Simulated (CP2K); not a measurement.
# Near-edge X-ray absorption of tetrahydrothiophene by TDDFT, part 2 of 2

Wanted: line positions and strengths at the C K edge of tetrahydrothiophene.

CP2K 2026.2; core excitations of tetrahydrothiophene by linear-response TDDFT with core-valence separation.

So far. Step 2 (Relaxing the start structure): The optimisation converged. Bond lengths (Å): C1–C2 1.532, C1–C5 1.531, C2–C3 1.532, C3–S4 1.841, S4–C5 1.841, C–H 1.097 to 1.100. Step 4 (GW2X correction, C K edge): Against PBEh(45%) in aug-cc-pVDZ, the leading lines move by +5.92 eV (C1, to 289.87) and +5.57 eV (C3, to 289.39).

## Step 5: Another functional, C K edge

Level of this step: core excitations by linear-response TDDFT with core-valence separation, all-electron GAPW, PBEh(60%) (CP2K).

Changed: functional from PBEh(45%) to PBEh(60%).

The input, run.inp:

```
&GLOBAL
  PROJECT mol
  RUN_TYPE ENERGY
  PRINT_LEVEL LOW
  PREFERRED_DIAG_LIBRARY SCALAPACK
&END GLOBAL
&FORCE_EVAL
  &DFT
    BASIS_SET_FILE_NAME EMSL_BASIS_SETS
    POTENTIAL_FILE_NAME POTENTIAL
    AUTO_BASIS RI_XAS MEDIUM
    CHARGE 0
    &MGRID
      CUTOFF 300
      REL_CUTOFF 50
      NGRIDS 5
    &END MGRID
    &QS
      METHOD GAPW
    &END QS
    &POISSON
      PERIODIC NONE
      PSOLVER WAVELET
    &END POISSON
    &SCF
      SCF_GUESS ATOMIC
      EPS_SCF 1.0E-07
      MAX_SCF 60
    &END SCF
    &XC
      &XC_FUNCTIONAL
        &HYB_GGA_XC_PBEH
          _BETA 0.60
        &END HYB_GGA_XC_PBEH
      &END XC_FUNCTIONAL
      &HF
        FRACTION 0.6
        &MEMORY
          MAX_MEMORY 6000
        &END MEMORY
      &END HF
    &END XC
    &XAS_TDP
      &DONOR_STATES
        DEFINE_EXCITED BY_INDEX
        ATOM_LIST 1 3
        STATE_TYPES 1s 1s
        N_SEARCH 9
        LOCALIZE
      &END DONOR_STATES
      TAMM_DANCOFF T
      N_EXCITED 30
      GRID C 150 200
      &KERNEL
        RI_REGION 3
        &XC_FUNCTIONAL
          &HYB_GGA_XC_PBEH
            _BETA 0.60
          &END HYB_GGA_XC_PBEH
        &END XC_FUNCTIONAL
        &EXACT_EXCHANGE
          FRACTION 0.6
        &END EXACT_EXCHANGE
      &END KERNEL
    &END XAS_TDP
    &LOCALIZE
    &END LOCALIZE
  &END DFT
  &SUBSYS
    &CELL
      ABC 13 13 13
      PERIODIC NONE
    &END CELL
    &TOPOLOGY
      &CENTER_COORDINATES
      &END CENTER_COORDINATES
    &END TOPOLOGY
    &COORD
      C     0.554681   -0.854091   -0.245245
      C    -0.866953   -0.540535    0.231250
      C    -1.160856    0.897967   -0.205952
      S     0.410240    1.831252    0.018336
      C     1.431716    0.312820    0.217718
      H     0.925171   -1.811363    0.149647
      H     0.570918   -0.918444   -1.343627
      H    -1.608836   -1.240654   -0.179769
      H    -0.913519   -0.612167    1.328371
      H    -1.458883    0.940474   -1.262673
      H    -1.945033    1.372726    0.396006
      H     1.714871    0.203544    1.273855
      H     2.346483    0.418470   -0.377916
    &END COORD
    &KIND C
      BASIS_SET aug-cc-pVDZ
      POTENTIAL ALL
    &END KIND
    &KIND S
      BASIS_SET aug-cc-pVDZ
      POTENTIAL ALL
    &END KIND
    &KIND H
      BASIS_SET aug-cc-pVDZ
      POTENTIAL ALL
    &END KIND
  &END SUBSYS
&END FORCE_EVAL
```

Command:

```console
$ OMP_NUM_THREADS=2 cp2k.psmp -i run.inp -o run.out
```

Numbers of over 12 decimals in the logs are rounded to 6 here.

Log:

```text
 [... SCF ...]
 Total energy:                                              -555.228983
 [...]
  # Start of calculations for donor state of type 1s for atom   1 of kind C
    The following localized MO(s) have been associated with the donor state(s)
    based on the overlap with the components of a minimal STO basis:
                                             Spin   MO index     overlap(sum)
                                                1          5          0.99156
[...]
Mulliken population analysis retricted to the associated MO(s) yields:
                                                  Spin  MO index     charge
                                                     1         2      0.992
    Calculations done:
    First singlet XAS excitation energy (eV):                287.904971
  !===========================================================================!
  !     End of TDDFPT driven X-rays absorption spectroscopy calculations      !
  !===========================================================================!
 ENERGY| Total FORCE_EVAL ( QS ) energy [hartree]           -555.228983
```

It took 83 s on 2 threads of Arm Neoverse V1, shared host; peak memory 2 GiB; 2.4 min of CPU time.

Against PBEh(45%) in aug-cc-pVDZ, the leading lines move by +4.74 eV (C1, to 288.69) and +4.08 eV (C3, to 287.90); the strength of C1's goes from 0.0092 to 0.0161. The next line of C1 over the strength cut lies 0.39 eV higher, against 0.51.

## Step 6: Another basis, C K edge

Changed: basis from aug-cc-pVDZ to aug-pc-1.

The input, run.inp:

```
&GLOBAL
  PROJECT mol
  RUN_TYPE ENERGY
  PRINT_LEVEL LOW
  PREFERRED_DIAG_LIBRARY SCALAPACK
&END GLOBAL
&FORCE_EVAL
  &DFT
    BASIS_SET_FILE_NAME EMSL_BASIS_SETS
    POTENTIAL_FILE_NAME POTENTIAL
    AUTO_BASIS RI_XAS MEDIUM
    CHARGE 0
    &MGRID
      CUTOFF 300
      REL_CUTOFF 50
      NGRIDS 5
    &END MGRID
    &QS
      METHOD GAPW
    &END QS
    &POISSON
      PERIODIC NONE
      PSOLVER WAVELET
    &END POISSON
    &SCF
      SCF_GUESS ATOMIC
      EPS_SCF 1.0E-07
      MAX_SCF 60
    &END SCF
    &XC
      &XC_FUNCTIONAL
        &HYB_GGA_XC_PBEH
          _BETA 0.45
        &END HYB_GGA_XC_PBEH
      &END XC_FUNCTIONAL
      &HF
        FRACTION 0.45
        &MEMORY
          MAX_MEMORY 6000
        &END MEMORY
      &END HF
    &END XC
    &XAS_TDP
      &DONOR_STATES
        DEFINE_EXCITED BY_INDEX
        ATOM_LIST 1 3
        STATE_TYPES 1s 1s
        N_SEARCH 9
        LOCALIZE
      &END DONOR_STATES
      TAMM_DANCOFF T
      N_EXCITED 30
      GRID C 150 200
      &KERNEL
        RI_REGION 3
        &XC_FUNCTIONAL
          &HYB_GGA_XC_PBEH
            _BETA 0.45
          &END HYB_GGA_XC_PBEH
        &END XC_FUNCTIONAL
        &EXACT_EXCHANGE
          FRACTION 0.45
        &END EXACT_EXCHANGE
      &END KERNEL
    &END XAS_TDP
    &LOCALIZE
    &END LOCALIZE
  &END DFT
  &SUBSYS
    &CELL
      ABC 13 13 13
      PERIODIC NONE
    &END CELL
    &TOPOLOGY
      &CENTER_COORDINATES
      &END CENTER_COORDINATES
    &END TOPOLOGY
    &COORD
      C     0.554681   -0.854091   -0.245245
      C    -0.866953   -0.540535    0.231250
      C    -1.160856    0.897967   -0.205952
      S     0.410240    1.831252    0.018336
      C     1.431716    0.312820    0.217718
      H     0.925171   -1.811363    0.149647
      H     0.570918   -0.918444   -1.343627
      H    -1.608836   -1.240654   -0.179769
      H    -0.913519   -0.612167    1.328371
      H    -1.458883    0.940474   -1.262673
      H    -1.945033    1.372726    0.396006
      H     1.714871    0.203544    1.273855
      H     2.346483    0.418470   -0.377916
    &END COORD
    &KIND C
      BASIS_SET aug-pc-1
      POTENTIAL ALL
    &END KIND
    &KIND S
      BASIS_SET aug-pc-1
      POTENTIAL ALL
    &END KIND
    &KIND H
      BASIS_SET aug-pc-1
      POTENTIAL ALL
    &END KIND
  &END SUBSYS
&END FORCE_EVAL
```

Log:

```text
 [... SCF ...]
 Total energy:                                              -555.133716
 [...]
  # Start of calculations for donor state of type 1s for atom   1 of kind C
    The following localized MO(s) have been associated with the donor state(s)
    based on the overlap with the components of a minimal STO basis:
                                             Spin   MO index     overlap(sum)
                                                1          5          0.99386
[...]
Mulliken population analysis retricted to the associated MO(s) yields:
                                                  Spin  MO index     charge
                                                     1         2      0.995
    Calculations done:
    First singlet XAS excitation energy (eV):                283.509899
  !===========================================================================!
  !     End of TDDFPT driven X-rays absorption spectroscopy calculations      !
  !===========================================================================!
 ENERGY| Total FORCE_EVAL ( QS ) energy [hartree]           -555.133716
```

The job ended after 79 s (2 threads; peak memory 2 GiB; 2.3 min of CPU time).

Against PBEh(45%) in aug-cc-pVDZ, the leading lines move by -0.25 eV (C1, to 283.70) and -0.31 eV (C3, to 283.51).

```tsv
atom	energy (eV)	states	strength, one atom
C1 (bonded to 2 C and 2 H), 2 alike	283.70	1	0.0093
	284.22	1	0.0185
	284.50	1	0.0092
	284.91	1	0.0020
C3 (bonded to C, S and 2 H), 2 alike	283.51	1	0.0453
	284.30	1	0.0125
	284.79	1	0.0189
	285.06	1	0.0030
```

## Step 7: Full TDDFT, C K edge

Changed: the Tamm–Dancoff approximation dropped. The orbitals of the earlier run with this functional and basis are copied in, so most of the SCF is skipped.

The input, run.inp:

```
&GLOBAL
  PROJECT mol
  RUN_TYPE ENERGY
  PRINT_LEVEL LOW
  PREFERRED_DIAG_LIBRARY SCALAPACK
&END GLOBAL
&FORCE_EVAL
  &DFT
    BASIS_SET_FILE_NAME EMSL_BASIS_SETS
    POTENTIAL_FILE_NAME POTENTIAL
    AUTO_BASIS RI_XAS MEDIUM
    CHARGE 0
    &MGRID
      CUTOFF 300
      REL_CUTOFF 50
      NGRIDS 5
    &END MGRID
    &QS
      METHOD GAPW
    &END QS
    &POISSON
      PERIODIC NONE
      PSOLVER WAVELET
    &END POISSON
    &SCF
      SCF_GUESS RESTART
      EPS_SCF 1.0E-07
      MAX_SCF 60
    &END SCF
    &XC
      &XC_FUNCTIONAL
        &HYB_GGA_XC_PBEH
          _BETA 0.45
        &END HYB_GGA_XC_PBEH
      &END XC_FUNCTIONAL
      &HF
        FRACTION 0.45
        &MEMORY
          MAX_MEMORY 6000
        &END MEMORY
      &END HF
    &END XC
    &XAS_TDP
      &DONOR_STATES
        DEFINE_EXCITED BY_INDEX
        ATOM_LIST 1 3
        STATE_TYPES 1s 1s
        N_SEARCH 9
        LOCALIZE
      &END DONOR_STATES
      TAMM_DANCOFF F
      N_EXCITED 30
      GRID C 150 200
      &KERNEL
        RI_REGION 3
        &XC_FUNCTIONAL
          &HYB_GGA_XC_PBEH
            _BETA 0.45
          &END HYB_GGA_XC_PBEH
        &END XC_FUNCTIONAL
        &EXACT_EXCHANGE
          FRACTION 0.45
        &END EXACT_EXCHANGE
      &END KERNEL
    &END XAS_TDP
    &LOCALIZE
    &END LOCALIZE
  &END DFT
  &SUBSYS
    &CELL
      ABC 13 13 13
      PERIODIC NONE
    &END CELL
    &TOPOLOGY
      &CENTER_COORDINATES
      &END CENTER_COORDINATES
    &END TOPOLOGY
    &COORD
      C     0.554681   -0.854091   -0.245245
      C    -0.866953   -0.540535    0.231250
      C    -1.160856    0.897967   -0.205952
      S     0.410240    1.831252    0.018336
      C     1.431716    0.312820    0.217718
      H     0.925171   -1.811363    0.149647
      H     0.570918   -0.918444   -1.343627
      H    -1.608836   -1.240654   -0.179769
      H    -0.913519   -0.612167    1.328371
      H    -1.458883    0.940474   -1.262673
      H    -1.945033    1.372726    0.396006
      H     1.714871    0.203544    1.273855
      H     2.346483    0.418470   -0.377916
    &END COORD
    &KIND C
      BASIS_SET aug-cc-pVDZ
      POTENTIAL ALL
    &END KIND
    &KIND S
      BASIS_SET aug-cc-pVDZ
      POTENTIAL ALL
    &END KIND
    &KIND H
      BASIS_SET aug-cc-pVDZ
      POTENTIAL ALL
    &END KIND
  &END SUBSYS
&END FORCE_EVAL
```

Log:

```text
 [... SCF ...]
 Total energy:                                              -555.184335
 [...]
  # Start of calculations for donor state of type 1s for atom   1 of kind C
    The following localized MO(s) have been associated with the donor state(s)
    based on the overlap with the components of a minimal STO basis:
                                             Spin   MO index     overlap(sum)
                                                1          5          0.99031
[...]
Mulliken population analysis retricted to the associated MO(s) yields:
                                                  Spin  MO index     charge
                                                     1         2      0.991
    Calculations done:
    First singlet XAS excitation energy (eV):                283.815702
  !===========================================================================!
  !     End of TDDFPT driven X-rays absorption spectroscopy calculations      !
  !===========================================================================!
 ENERGY| Total FORCE_EVAL ( QS ) energy [hartree]           -555.184335
```

It took 31 s on 2 threads; peak memory 2 GiB; 55 s of CPU time.

Against PBEh(45%) in aug-cc-pVDZ, the leading lines stay where they were.

## Step 8: The C K edge level by level

```tsv
level	exact exchange (%)	C1 (eV)	C3 (eV)
PBEh(45%)	45	283.95	283.82
PBEh(60%)	60	288.69	287.90
PBEh(45%) + GW2X	45	289.87	289.39
```

Leading lines.

## Step 9: Results

* C 1s ionisation energy, PBEh(45%) + GW2X: C1 292.01 and C3 292.16 eV
* C K edge, leading lines, PBEh(45%) + GW2X: C1 289.87 eV and C3 289.39 eV

What this shows: At the C K edge the leading line of C1 moves from 283.9 eV (PBEh(45%)) to 288.7 eV (PBEh(60%)); with GW2X it lies at 289.9 eV (PBEh(45%)). At PBEh(45%) + GW2X the leading lines run from C3 (bonded to C, S and 2 H) to C1 (bonded to 2 C and 2 H) over 0.48 eV. Lines are vertical, at one geometry, with no vibrational structure. GW2X ionisation energies and lines can be off by 1 to 2 eV either way, and a good line position may hide errors that cancel. These values hold no scalar relativity, about 0.1 eV for C 1s. Rydberg lines, and the discretised continuum above threshold, depend on the basis and the box.

[Banner, clock and machine lines of the logs are left out without a mark of their own.]

[Logs are printed without paths, hosts, clocks, repeated set-up lines and the standing remarks that a program may print on its own settings, such as how far it seeks lower states.]

[Hosts, paths, dates, database ids (printed as entryN), source tags and the programs' standing remarks are cut or masked in the printed files.]
